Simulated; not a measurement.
Some values are withheld and marked by numbers in brackets.

## Au-Ti-Ti-Au stack of (100) layers: electron–phonon coupling and resistivity

The cell holds 4 atoms: 2 Au and 2 Ti. Its edges and angles: a = 2.870 Å, b = 2.870 Å, c = 36.200 Å, α = 90.0°, β = 90.0°, γ = 90.0°. Vacuum lies along c.

```xyz
4
Lattice="2.8703 0.0000 0.0000 0.0000 2.8703 0.0000 0.0000 0.0000 36.1998" Properties=species:S:1:pos:R:3
Au    0.0000    0.0000    5.7491
Ti    1.4352    1.4352    7.6272
Ti    0.0000    0.0000    9.5727
Au    1.4352    1.4352   11.4507
```

- method: DFT PBEsol, scalar-relativistic, plane waves, PAW; PAW set soft_1
- program: unnamed code
- settings of one run: cutoff 420 eV, 9×9×1 k-mesh, Methfessel-Paxton occupations, smearing width 0.2 eV, 16×16×1 scattering mesh, 3×3×1 q-mesh, PAW set soft 1
- cost: 9 runs, 26 min in all on 4 threads of Arm Neoverse V2, shared host (the runs of this entry)
- notes: Values taken over the cell’s volume include its vacuum. The program’s warnings: symmetry narrowed by fft grid. No spin–orbit coupling, which matters for Au. The structure is a hand-built model. In the run quoted no mode is imaginary at the wavevectors of the 3×3×1 mesh; wavevectors off that mesh are interpolated. Only scattering by harmonic phonons counts; impurities, grain boundaries and thermal expansion are left out. The structure was built by hand as an ordered model, and its stability against other phases was not tested.
- run: PBEsol, q 3×3×1, k 9×9×1, scattering 16×16×1
- coupling constant λ: [1]
- log mean phonon energy ħω_log: 15.8 meV
- states at the Fermi level: 0.796 states/eV/spin/cell
- sheet resistance at 300 K: 91.0 Ω per square
- change between its two finest scattering meshes: λ 11 %, resistivity at 300 K 4 %
- time of that run: 9.2 min

**Question.** What are the withheld values?

[1] coupling constant λ (Au-Ti-Ti-Au stack of (100) layers): 0.180. On the last rung that gave a resistivity at the base settings (q 3×3×1, k 9×9×1, scattering 16×16×1), Au-Ti-Ti-Au stack of (100) layers has λ = 0.18 and a phonon-limited sheet resistance of 91.0 Ω per square at 300 K.

[Logs are printed without paths, hosts, clocks, repeated set-up lines and the standing remarks that a program may print on its own settings, such as how far it seeks lower states.]

[Hosts, paths, dates, database ids (printed as entryN), source tags and the programs' standing remarks are cut or masked in the printed files.]
